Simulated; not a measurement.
# Charge state +3 of Si_i (4-fold void) in SiO2 (P4_2/mnm)

How does the lattice of SiO2 (P4_2/mnm) respond to Si_i (4-fold void) at charge +3, and which states lie at the filling edge? The model is a cell of 96 host atoms with 1 Si put in.

Method: plane-wave PAW DFT, r2SCAN; relaxation and single points of a defect supercell at fixed charge in a uniform background.

## (1) Starting point

The cell holds 97 atoms: 33 Si and 64 O. Cell: a = 9.926 Å, b = 9.926 Å, c = 11.836 Å, α = 53.4°, β = 53.4°, γ = 73.2°. It derives from SiO2 (space group P4_2/mnm). Nearest the centre at fractional (0.688, 0.438, 0.562): Si97 at 0.00 Å, O68 at 1.66 Å, O89 at 1.66 Å, O83 at 1.66 Å, O70 at 1.66 Å, Si62 at 2.20 Å, Si85 at 2.20 Å, Si52 at 2.20 Å. The cell carries charge +3.

The host's dielectric constants go in as inputs: (3.41, 3.41, 3.58) for the electrons alone, (11.60, 11.60, 9.01) with the ions, computed on the host (DFPT, PBEsol, on the r2SCAN cell), and a cell off the functional's own equilibrium shifts the ionic part.

The cell's shortest repeat is 9.9 Å.

The total moment is held at 1 μB.

## (2) Relaxing the atoms, r2SCAN

Each atom starts 0.05 Å or so off its site in a random direction: a symmetric start keeps its symmetry, and would miss off-centre moves and Jahn–Teller distortions. Forces are taken at one point at (¼, ¼, ¼). The cell holds 3 electrons fewer than the neutral one, with a uniform background that keeps it neutral on the whole. The electron count is odd, so at least one spin is unpaired; this run locks the moment at 1 μB.

The input, qp3_M1.relax/input.yaml:

```yaml
crystal:
  lattice:
    - [0.0, 4.18479536, 2.66840475]
    - [4.18479536, 0.0, 2.66840475]
    - [4.18479536, 4.18479536, 0.0]
  atoms:
    - { symbol: Si, position: [0.0, 0.0, 0.0] }
    - { symbol: Si, position: [0.5, 0.5, 0.5] }
    - { symbol: Si, position: [0.25, 0.25, 0.25] }
    - { symbol: Si, position: [0.75, 0.75, 0.75] }
    - { symbol: O, position: [0.0, 0.0, 0.30610335] }
    - { symbol: O, position: [0.5, 0.5, 0.80610335] }
    - { symbol: O, position: [0.0, 0.0, 0.69389665] }
    - { symbol: O, position: [0.5, 0.5, 0.19389665] }
    - { symbol: O, position: [0.05610335, 0.44389665, 0.75] }
    - { symbol: O, position: [0.55610335, 0.94389665, 0.25] }
    - { symbol: O, position: [0.44389665, 0.05610335, 0.75] }
    - { symbol: O, position: [0.94389665, 0.55610335, 0.25] }
  supercell: [2, 2, 2]
  defects:
    - { interstitial: { symbol: Si, position: [0.6875, 0.4375, 0.5625] } }
total_charge: 3
basis:
  ecutwfc: 500
  xc_grid: 2
hamiltonian:
  xc: r2scan
  pseudopotentials: { kind: paw, paw: { folder: soft_1 } }
kpoints:
  mp_grid: { grid: [1, 1, 1], shift: [0.25, 0.25, 0.25] }
magnetization:
  spin_polarized: true
  initial_magnetization: 1
  spin_locking: { lock_magnetization: hard }
scf:
  occupations: { method: fixed }
  max_iter: 80
output:
  forces: true
  charged_corrections: { epsilon: [3.41, 3.41, 3.58], static_epsilon: [11.6, 11.6, 9.01] }
relax:
  f_tol: 0.02
  max_steps: 80
  random_displacement: { amplitude: 0.05, seed: 4223 }
checkpoint:
  write: "../qp3_M1.relax.run"
  compress: false
  write_wavefunctions: true
  write_every: 100000
```

Run with:

```sh
dft run input.yaml --threads 8 --pin off --max-ram 22609MiB --backend cpu --events-out ev --progress --plain --runs-dir out
```

Numbers of over 12 decimals in the logs are rounded to 6 here.

The log of the run:

```text
[... repeated set-up lines and file paths are left out, and long positions are rounded to six places ...]
Warning: This run holds its total moment fixed (magnetization.spin_locking.lock_magnetization: hard) and mixes its density by anderson or broyden (scf.mixing.algorithm, typed or taken by auto). [...]
Engine: dft, aarch64-unknown-linux-gnu
Pseudopotentials: kind: paw
Pseudopotential: Si, paw, valence charge 4, recommended cutoff 500 eV (meta_gga), soft_1/Si.paw
Pseudopotential: O, paw, valence charge 6, recommended cutoff 500 eV (meta_gga), soft_1/O.paw
Functional definition: r2SCAN
  parameter k0 = 0.174
  parameter k1 = 0.065
  parameter a1 = 4.9479
  exchange = r2scan_x(k0 = k0, k1 = k1, a1 = a1)
  correlation = r2scan_c
Crystal: 97 atoms, lattice volume = 747.688 Å³
Basis set: ecut = 500 eV, 18959 PW (Γ), exchange–correlation on 150×150×180 points (8 copies of the dense FFT grid, shifted against one another)
Bands: 354, of which v1, the nominal top of the filled ones, is band 257 counted from 1 (256 counted from 0)
Symmetry: 1 space group operations
k-points: 1
Non-local potential: Si, projectors of the file, l = 0: 2, l = 1: 2, l = 2: 1
Non-local potential: O, projectors of the file, l = 0: 2, l = 1: 2, l = 2: 1
PAW form: soft (Blöchl's): semilocal exchange-correlation on the pseudo side does not see the compensation charge
PAW frozen core: Si, regenerated for the run's functional (the file was generated under x = pbe(κ = 0.804, μ = 0.219515), c = pbe(β = 0.066725))
PAW frozen core: O, regenerated for the run's functional (the file was generated under x = pbe(κ = 0.804, μ = 0.219515), c = pbe(β = 0.066725))
PAW one-centre angular grid: Si, 302 points (default); XC on 160 Gauss nodes
PAW one-centre angular grid: O, 302 points (default); XC on 160 Gauss nodes
Initial density: superposition of atomic densities (chi_scale 0.1, normalization cell, long waves kept (reshape's long-wave potential 0.27 eV rms))
Starting moments: Σ|m| = 1 μB on 97 of 97 sites
Initial wavefunctions: pseudopotential atomic-orbital guess
Functional: x = r2scan, c = r2scan; τ floored in thin density (d = 2e-4 eV/Å³)
SCF iter   1: F=—  HF=-57632.142585 eV  |F-HF|=—  |Δ(HF+E_count)|=         —  Δρ=7.92e-2 (↑7.90e-2 ↓7.92e-2)  dr2=1.56e2  dr2_τ=4.72e0  dr2_m=1.53e-1  M=1.000 μB ∫|m|=1.017 μB  β_m=1.20  ethr=3.10e-3  ⟨swp⟩=6.0  Hψ=2684  notcnv=0  defer=188
preconditioner: auto → Resta (q_TF=auto, 2.562 Å⁻¹)  ε∞=3.2  [insulator: Δε(μ)=0.511 eV  Ē_g=20.889 eV  n_scr=200 (ndim 8)  ℏωp=30.7 eV  f_vac=0.000  ε∞_Penn≈3.2]
spin=Collinear: Resta preconditioning applied to the charge; magnetization (m = ρ↑ − ρ↓) channel mixes plain (no charge-response kernel on spin).
SCF iter   2: F=—  HF=-57608.230195 eV  |F-HF|=—  |Δ(HF+E_count)|=    2.39e1  Δρ=4.24e-2 (↑4.24e-2 ↓4.21e-2)  dr2=4.54e1  dr2_τ=4.83e-1  dr2_m=3.21e-2  M=1.000 μB ∫|m|=1.126 μB  β_m=1.20  ethr=3.10e-3  ⟨swp⟩=3.0  Hψ=1244  notcnv=0  defer=191  κ⁻¹=1.0e0(r=1)
SCF iter   3: F=—  HF=-57605.663299 eV  |F-HF|=—  |Δ(HF+E_count)|=    2.57e0  Δρ=1.99e-2 (↑1.99e-2 ↓1.97e-2)  dr2=5.33e0  dr2_τ=1.07e-1  dr2_m=1.38e-2  M=1.000 μB ∫|m|=1.145 μB  β_m=1.20  ethr=3.10e-3  ⟨swp⟩=3.0  Hψ=1152  notcnv=0  defer=190  κ⁻¹=5.5e-2(r=2)
SCF iter   4: F=—  HF=-57606.356981 eV  |F-HF|=—  |Δ(HF+E_count)|=   6.94e-1  Δρ=1.27e-2 (↑1.26e-2 ↓1.27e-2)  dr2=1.72e0  dr2_τ=4.83e-2  dr2_m=3.13e-3  M=1.000 μB ∫|m|=1.099 μB  β_m=1.20  ethr=1.04e-3  ⟨swp⟩=3.0  Hψ=734  notcnv=0  defer=191  κ⁻¹=7.9e-3(r=3)
SCF iter   5: F=—  HF=-57606.753048 eV  |F-HF|=—  |Δ(HF+E_count)|=   3.96e-1  Δρ=7.19e-3 (↑7.19e-3 ↓2.31e-3)  dr2=7.10e-1  dr2_τ=6.81e-3  dr2_m=6.53e-2  M=1.000 μB ∫|m|=1.090 μB  β_m=1.20  ethr=3.36e-4  ⟨swp⟩=3.0  Hψ=1046  notcnv=0  defer=191  κ⁻¹=1.5e-3(r=4)
SCF iter   6: F=—  HF=-57606.749707 eV  |F-HF|=—  |Δ(HF+E_count)|=   3.34e-3  Δρ=6.74e-3 (↑6.74e-3 ↓2.30e-3)  dr2=6.21e-1  dr2_τ=6.14e-3  dr2_m=5.61e-2  M=1.000 μB ∫|m|=1.090 μB  β_m=1.20  ethr=1.38e-4  ⟨swp⟩=1.0  Hψ=622  notcnv=0  defer=191  κ⁻¹=1.8e-5(r=5)
SCF iter   7: F=—  HF=-57606.732745 eV  |F-HF|=—  |Δ(HF+E_count)|=   1.70e-2  Δρ=4.29e-3 (↑4.29e-3 ↓1.69e-3)  dr2=2.71e-1  dr2_τ=2.92e-3  dr2_m=2.47e-2  M=1.000 μB ∫|m|=1.099 μB  β_m=1.20  ethr=1.21e-4  ⟨swp⟩=3.0  Hψ=978  notcnv=0  defer=191  κ⁻¹=7.4e-6(r=6)
SCF iter   8: F=—  HF=-57606.711294 eV  |F-HF|=—  |Δ(HF+E_count)|=   2.15e-2  Δρ=3.40e-3 (↑3.40e-3 ↓1.40e-3)  dr2=1.76e-1  dr2_τ=1.92e-3  dr2_m=1.65e-2  M=1.000 μB ∫|m|=1.095 μB  β_m=1.20  ethr=5.28e-5  ⟨swp⟩=3.0  Hψ=1043  notcnv=0  defer=191  κ⁻¹=7.3e-6(r=7)
SCF iter   9: F=—  HF=-57606.702646 eV  |F-HF|=—  |Δ(HF+E_count)|=   8.65e-3  Δρ=3.36e-3 (↑3.36e-3 ↓5.92e-4)  dr2=1.36e-1  dr2_τ=1.69e-3  dr2_m=2.10e-2  M=1.000 μB ∫|m|=1.096 μB  β_m=1.20  ethr=3.43e-5  ⟨swp⟩=4.0  Hψ=1048  notcnv=0  defer=191  κ⁻¹=7.2e-6(r=8)
SCF iter  10: F=—  HF=-57606.708703 eV  |F-HF|=—  |Δ(HF+E_count)|=   6.06e-3  Δρ=3.38e-3 (↑3.38e-3 ↓4.48e-4)  dr2=1.42e-1  dr2_τ=1.63e-3  dr2_m=2.01e-2  M=1.000 μB ∫|m|=1.097 μB  β_m=1.20  ethr=2.65e-5  ⟨swp⟩=3.0  Hψ=787  notcnv=0  defer=191  κ⁻¹=1.4e-5(r=8)
SCF iter  11: F=—  HF=-57606.705382 eV  |F-HF|=—  |Δ(HF+E_count)|=   3.32e-3  Δρ=3.62e-3 (↑3.62e-3 ↓3.45e-4)  dr2=1.60e-1  dr2_τ=1.78e-3  dr2_m=2.33e-2  M=1.000 μB ∫|m|=1.099 μB  β_m=1.20  ethr=2.65e-5  ⟨swp⟩=3.0  Hψ=633  notcnv=0  defer=191  κ⁻¹=7.0e-5(r=8)
SCF iter  12: F=—  HF=-57606.702049 eV  |F-HF|=—  |Δ(HF+E_count)|=   3.33e-3  Δρ=4.14e-3 (↑4.14e-3 ↓2.91e-4)  dr2=2.11e-1  dr2_τ=2.27e-3  dr2_m=3.01e-2  M=1.000 μB ∫|m|=1.110 μB  β_m=1.20  ethr=2.65e-5  ⟨swp⟩=3.5  Hψ=916  notcnv=0  defer=191  κ⁻¹=2.9e-5(r=8)
SCF iter  13: F=—  HF=-57606.701058 eV  |F-HF|=—  |Δ(HF+E_count)|=   9.91e-4  Δρ=4.63e-3 (↑4.63e-3 ↓2.95e-4)  dr2=2.62e-1  dr2_τ=2.81e-3  dr2_m=3.78e-2  M=1.000 μB ∫|m|=1.121 μB  β_m=1.20  ethr=2.65e-5  ⟨swp⟩=3.0  Hψ=722  notcnv=0  defer=191  κ⁻¹=1.9e-4(r=8)
SCF iter  14: F=—  HF=-57606.704809 eV  |F-HF|=—  |Δ(HF+E_count)|=   3.75e-3  Δρ=3.70e-3 (↑3.70e-3 ↓2.73e-4)  dr2=1.68e-1  dr2_τ=1.77e-3  dr2_m=2.40e-2  M=1.000 μB ∫|m|=1.100 μB  β_m=1.20  ethr=2.65e-5  ⟨swp⟩=3.5  Hψ=1045  notcnv=0  defer=191  κ⁻¹=1.2e-4(r=8)
SCF iter  15: F=—  HF=-57606.736212 eV  |F-HF|=—  |Δ(HF+E_count)|=   3.14e-2  Δρ=1.77e-3 (↑1.77e-3 ↓2.02e-4)  dr2=3.94e-2  dr2_τ=3.81e-4  dr2_m=5.36e-3  M=1.000 μB ∫|m|=1.101 μB  β_m=1.20  ethr=2.65e-5  ⟨swp⟩=5.5  Hψ=1712  notcnv=0  defer=191  κ⁻¹=1.2e-4(r=8)
SCF iter  16: F=—  HF=-57606.737944 eV  |F-HF|=—  |Δ(HF+E_count)|=   1.73e-3  Δρ=1.68e-3 (↑1.68e-3 ↓1.99e-4)  dr2=3.45e-2  dr2_τ=3.35e-4  dr2_m=4.78e-3  M=1.000 μB ∫|m|=1.102 μB  β_m=1.20  ethr=7.68e-6  ⟨swp⟩=3.0  Hψ=913  notcnv=0  defer=191  κ⁻¹=8.5e-5(r=8)
[...]
relax step  15: F+E_penalty+E_count = -57619.89120198 eV  Δ(F+E_penalty+E_count) = -3.810e-3 eV  max|allowed force component| = 7.111e-2 eV/Å  Δτ_max = 0.0075 Å  (6 SCF iters, dr2 threshold 1.16e-6 eV, accepted)
SCF iter   1: F=—  HF=-57619.890684 eV  |F-HF|=—  |Δ(HF+E_count)|=         —  Δρ=6.55e-5 (↑6.55e-5 ↓6.17e-5)  dr2=7.70e-5  dr2_τ=1.39e-4  dr2_m=1.99e-6  M=1.000 μB ∫|m|=1.088 μB  β_m=1.20  ethr=2.25e-7  ⟨swp⟩=4.5  Hψ=1384  notcnv=0  defer=191
SCF iter   2: F=—  HF=-57619.891427 eV  |F-HF|=—  |Δ(HF+E_count)|=   7.43e-4  Δρ=4.62e-5 (↑4.60e-5 ↓4.62e-5)  dr2=4.35e-5  dr2_τ=3.66e-7  dr2_m=2.13e-8  M=1.000 μB ∫|m|=1.088 μB  β_m=1.20  ethr=1.50e-8  ⟨swp⟩=2.0  Hψ=1237  notcnv=0  defer=184  κ⁻¹=1.0e0(r=1)
SCF iter   3: F=—  HF=-57619.891420 eV  |F-HF|=—  |Δ(HF+E_count)|=   7.18e-6  Δρ=2.29e-5 (↑2.29e-5 ↓2.26e-5)  dr2=1.01e-5  dr2_τ=1.32e-7  dr2_m=2.09e-8  M=1.000 μB ∫|m|=1.088 μB  β_m=1.20  ethr=8.48e-9  ⟨swp⟩=3.0  Hψ=1036  notcnv=0  defer=184  κ⁻¹=8.2e-2(r=2)
SCF iter   4: F=—  HF=-57619.891420 eV  |F-HF|=—  |Δ(HF+E_count)|=   4.11e-7  Δρ=7.92e-6 (↑7.92e-6 ↓7.90e-6)  dr2=8.37e-7  dr2_τ=1.89e-8  dr2_m=1.83e-9  M=1.000 μB ∫|m|=1.088 μB  β_m=1.20  ethr=1.97e-9  ⟨swp⟩=2.0  Hψ=1036  notcnv=0  defer=184  κ⁻¹=1.7e-3(r=3)
SCF iter   5: F=—  HF=-57619.891420 eV  |F-HF|=—  |Δ(HF+E_count)|=   2.02e-7  Δρ=4.05e-6 (↑4.02e-6 ↓4.05e-6)  dr2=2.18e-7  dr2_τ=5.68e-9  dr2_m=1.49e-9  M=1.000 μB ∫|m|=1.088 μB  β_m=1.20  ethr=1.63e-10  ⟨swp⟩=3.0  Hψ=1081  notcnv=0  defer=184  κ⁻¹=6.6e-4(r=4)
SCF iter   6: F=-57619.891421 eV  HF=-57619.891421 eV  |F-HF|=3.87e-9  |Δ(HF+E_count)|=   6.15e-8  Δρ=1.35e-6 (↑1.35e-6 ↓1.35e-6)  dr2=2.87e-8  dr2_τ=6.97e-10  dr2_m=3.12e-10  M=1.000 μB ∫|m|=1.088 μB  ethr=1.95e-11  ⟨swp⟩=3.5  Hψ=1742  notcnv=0
SCF 16 converged in 6 iterations: F = -57619.891421 eV  dr2 = 2.87e-8
relax step  16: F+E_penalty+E_count = -57619.89142051 eV  Δ(F+E_penalty+E_count) = -2.185e-4 eV  max|allowed force component| = 4.792e-3 eV/Å  Δτ_max = 0.0019 Å  (6 SCF iters, accepted)
NSCF: frozen V_eff on 1 k-points
the band table was solved once a step of the walk had ended and its energy, with any forces and stress, was formed, with the checks that follow a solve (3594 applications of the Hamiltonian). They found nothing against the state; [...]
iter 1 solved again at ethr=5.62e-12 eV; its pass at ethr=3.10e-3 eV (dr2=2.88e-8 eV) is discarded
SCF iter   1: F=—  HF=-57619.891421 eV  |F-HF|=—  |Δ(HF+E_count)|=         —  Δρ=1.35e-6 (↑1.35e-6 ↓1.35e-6)  dr2=2.88e-8  dr2_τ=6.97e-10  dr2_m=3.12e-10  M=1.000 μB ∫|m|=1.088 μB  β_m=1.20  ethr=5.62e-12  ⟨swp⟩=1.0  Hψ=1972  notcnv=0
SCF iter   2: F=-57619.891421 eV  HF=-57619.891421 eV  |F-HF|=4.55e-9  |Δ(HF+E_count)|=   3.39e-9  Δρ=9.39e-7 (↑9.36e-7 ↓9.39e-7)  dr2=1.41e-8  dr2_τ=3.36e-10  dr2_m=9.08e-12  M=1.000 μB ∫|m|=1.088 μB  ethr=5.61e-12  ⟨swp⟩=2.5  Hψ=1230  notcnv=0
SCF 17 converged in 2 iterations: F = -57619.891421 eV  dr2 = 1.41e-8
NSCF: frozen V_eff on 1 k-points
the band table was solved once a step of the walk had ended and its energy, with any forces and stress, was formed, with the checks that follow a solve (2262 applications of the Hamiltonian). They found nothing against the state; [...]
SCF converged after 2 iterations
Stability not checked: this state was not tested for a lower state beside it, because the mixer in use, unlike msr1, does not test its closes by its own steps (another_mixer; see scf.mixing.algorithm and scf.lower_state_search)
Magnetization: 1.0000 μB (257.0000 up, 256.0000 down)
Absolute magnetization: 1.0910 μB (∫|ρ↑−ρ↓|, with the PAW one-centre terms)
Spin contamination: 0.0024 ħ² per cell (⟨S²⟩ above its minimum at these occupations)
Per-site moments (μB) at R_I (Å): [(-1.8496967639261365e-5, 0.719878), (0.000502597, 0.705434), (-8.136967811954101e-6, 0.707562), [... 94 left out ...]
Free energy (F): -57619.891421 eV
Harris-Foulkes:  -57619.891421 eV  (|F-HF|=4.55e-9)
Internal energy: -57619.891421 eV  (E = F + TS)
E sigma→0 (E₀):  -57619.891421 eV
Fermi energy:    11.831317 (↑ 11.831317, ↓ 10.211319) eV
--- Per-component energies (eV) ---
  E_band       = 739.461949
  E_kinetic    = 12728.297605
  E_local      = -19363.724586  (includes V_loc(G=0)·N_el)
  E_nonlocal   = 3946.003091
  E_hartree    = 7168.643240
  E_xc         = -6386.854152
  E_vxc        = -8380.721161  (∫ρ·V_xc dr)
  E_paw        = -27718.075445  (= ΣΔE_a)
  E_vpaw       = -3025.019035  (= ΣTr[D̂ρ^β])
  E_aug_tail   = 0.019705  (compensation charges beyond the density's cutoff)
  E_vtau       = 497.319082  (kinetic-family band-sum trace: ∫τ·v_τ [+ j·A + Jᵃ·Aᵃ] dr)
  E_ewald      = -27989.634354
  E_core_change = -4.566524  (= ΣΔE_core)
  E_smearing   = -0.000000  (= −TS)
  E_closure    = -0.000000  (closes the sum)
  E_deformation_potential = 58.624119  (in the stress; not in F)
  Σ components = -57619.891421   (vs F -57619.891421, Δ=0.00e0)
--- Forces (eV/Å), atoms counted from 1 ---
  atom   1  Si    -0.00040816     0.00143338     0.00321260
  atom   2  Si    -0.00262812     0.00009519     0.00270622
  [... 49 atoms left out ...]
  atom  52  Si     0.00406066     0.00013871    -0.00048584
  [... 9 atoms left out ...]
  atom  62  Si     0.00029308    -0.00011964    -0.00032974
  [... 5 atoms left out ...]
  atom  68  O     -0.00006798    -0.00060201     0.00130698
  atom  69  O     -0.00146695    -0.00082175     0.00085343
  atom  70  O      0.00187415    -0.00007305     0.00067489
  [... 12 atoms left out ...]
  atom  83  O     -0.00166278     0.00398724     0.00006891
  [... 1 atom left out ...]
  atom  85  Si     0.00120709    -0.00010994    -0.00315932
  [... 1 atom left out ...]
  atom  87  Si     0.00280142     0.00106864     0.00078857
  [... 1 atom left out ...]
  atom  89  O     -0.00074109    -0.00111997    -0.00040136
  [... 7 atoms left out ...]
  atom  97  Si    -0.00408562     0.00049391    -0.00201712
  max |Σ_I F_I| component: 3.08e-3 eV/Å
--- Charged-cell corrections in eV (Makov–Payne, q = +3.000 e, ε = [11.600, 11.600, 9.010]) ---
  F (periodic)     = -57619.891421  (uncorrected; the corrections below are reported, never added to it)
  E_corr1          = +1.933928  (monopole, q²α_M/2ε̄L, of the cell on which ε is isotropic)
  F Makov-Payne    = -57617.957493  (F + E_corr1; no measured alignment; for a localised charge, not one spread in a band: unchecked)
  no potential alignment in this run, which stands beside a crystal: run the host's input off dft write-host-input, and read the two finished runs by dft place-levels (neither reads a slab, a wire or a sheet, whose cell leaves a vacuum)
--- Band table (eV) ---
  k-point 0 ↑: bands = ["-13.4535", "-12.9422", "-12.5796", "-12.4401", [... 346 left out ...] "24.1585", "24.1795", "24.2327", "24.2688"]
  k-point 0 ↓: bands = ["-13.4113", "-12.9137", "-12.5467", "-12.4208", [... 346 left out ...] "24.1866", "24.2070", "24.2475", "24.2796"]
--- Relaxed structure (16 steps of the walk, 15 accepted, 0 SCFs on fresh bases) ---
  F+E_penalty+E_count = -57619.89142051 eV   max|allowed force component| = 4.792e-3 eV/Å
  atoms:
    - { symbol: Si, position: [-0.000567, 0.001508, 0.000184] }
    - { symbol: Si, position: [0.259151, 0.246365, 0.250532] }
    [... 49 atoms left out ...]
    - { symbol: Si, position: [0.925293, 0.323062, 0.293258] }
    [... 9 atoms left out ...]
    - { symbol: Si, position: [0.745648, 0.237294, 0.769836] }
    [... 5 atoms left out ...]
    - { symbol: O, position: [0.734082, 0.236545, 0.620877] }
    - { symbol: O, position: [0.525128, 0.220303, 0.881774] }
    - { symbol: O, position: [0.779897, 0.468371, 0.607399] }
    [... 12 atoms left out ...]
    - { symbol: O, position: [0.709374, 0.539014, 0.380946] }
    [... 1 atom left out ...]
    - { symbol: Si, position: [0.486241, 0.504988, 0.503610] }
    [... 1 atom left out ...]
    - { symbol: Si, position: [0.612075, 0.636288, 0.626815] }
    [... 1 atom left out ...]
    - { symbol: O, position: [0.495884, 0.502286, 0.654348] }
    [... 7 atoms left out ...]
    - { symbol: Si, position: [0.820100, 0.428281, 0.460890] }
```

Run time: 7.5 min. Hardware: 8 threads of Arm Neoverse V2, shared host; peak memory 4.3 GiB; 57 min of CPU time.

The steps of the relaxation:

| step | energy less that of the first step (eV) | largest force component (eV/Å) |
| --- | --- | --- |
| 1 | 0.0000 | 10.1623 |
| 2 | -5.7149 | 6.6578 |
| 3 | -9.7510 | 2.4163 |
| 4 | -10.8807 | 1.0255 |
| 5 | -10.6655 | 2.6532 |
| 6 | -11.2183 | 0.6888 |
| 7 | -11.3192 | 0.8041 |
| 8 | -11.4064 | 0.5191 |
| 9 | -11.6558 | 1.2775 |
| 10 | -11.6936 | 2.5668 |
| 11 | -12.4891 | 0.8334 |
| 12 | -12.9459 | 0.6437 |
| 13 | -13.1087 | 1.0418 |
| 14 | -13.1443 | 0.1361 |
| 15 | -13.1481 | 0.0711 |
| 16 | -13.1483 | 0.0048 |

Relaxation step 5 was tried and not accepted.

The atoms that moved most (Å, from the sites as typed, ahead of the random displacement, the mean shift of all atoms taken out):

| atom | dx | dy | dz | length |
| --- | --- | --- | --- | --- |
| Si97 | -0.929 | 0.261 | 0.660 | 1.169 |
| Si52 | -1.120 | -0.261 | -0.007 | 1.150 |
| O60 | 0.222 | 0.130 | -0.006 | 0.257 |
| O70 | -0.179 | -0.130 | -0.007 | 0.221 |
| O68 | 0.086 | 0.069 | -0.155 | 0.190 |
| O31 | 0.088 | 0.069 | 0.142 | 0.180 |
| O54 | -0.045 | -0.069 | -0.156 | 0.176 |
| Si62 | 0.058 | 0.132 | -0.089 | 0.169 |

The largest force component ends at 0.0048 eV/Å, within the tolerance of 0.02 eV/Å. The energy fell by 13.15 eV, counted from the randomly displaced start.

Neighbours of Si97 at the end:

| atom | distance (Å) |
| --- | --- |
| O83 | 1.616 |
| O68 | 1.628 |
| O31 | 1.628 |
| O70 | 1.797 |
| Si52 | 2.343 |
| Si62 | 2.614 |
| Si37 | 2.614 |
| O72 | 2.647 |

Among the bonds that opened: O83–Si52 1.81 to 2.76 Å; O68–Si52 1.76 to 2.75 Å; O31–Si52 1.76 to 2.75 Å.

Among the atoms that came to bonding distance: O31–Si97 1.63 Å (from 2.51).

[end of part 1 of 2]

[Logs are printed without paths, hosts, clocks, repeated set-up lines and the standing remarks that a program may print on its own settings, such as how far it seeks lower states.]

[Hosts, paths, dates, database ids (printed as entryN), source tags and the programs' standing remarks are cut or masked in the printed files.]

[A defect's name tells the site on which it was built; relaxed atoms can leave that site.]

[For some hosts the program warned that the k-mesh of the response run may be too coarse for force constants and the static dielectric constant; such warnings are not shown here.]
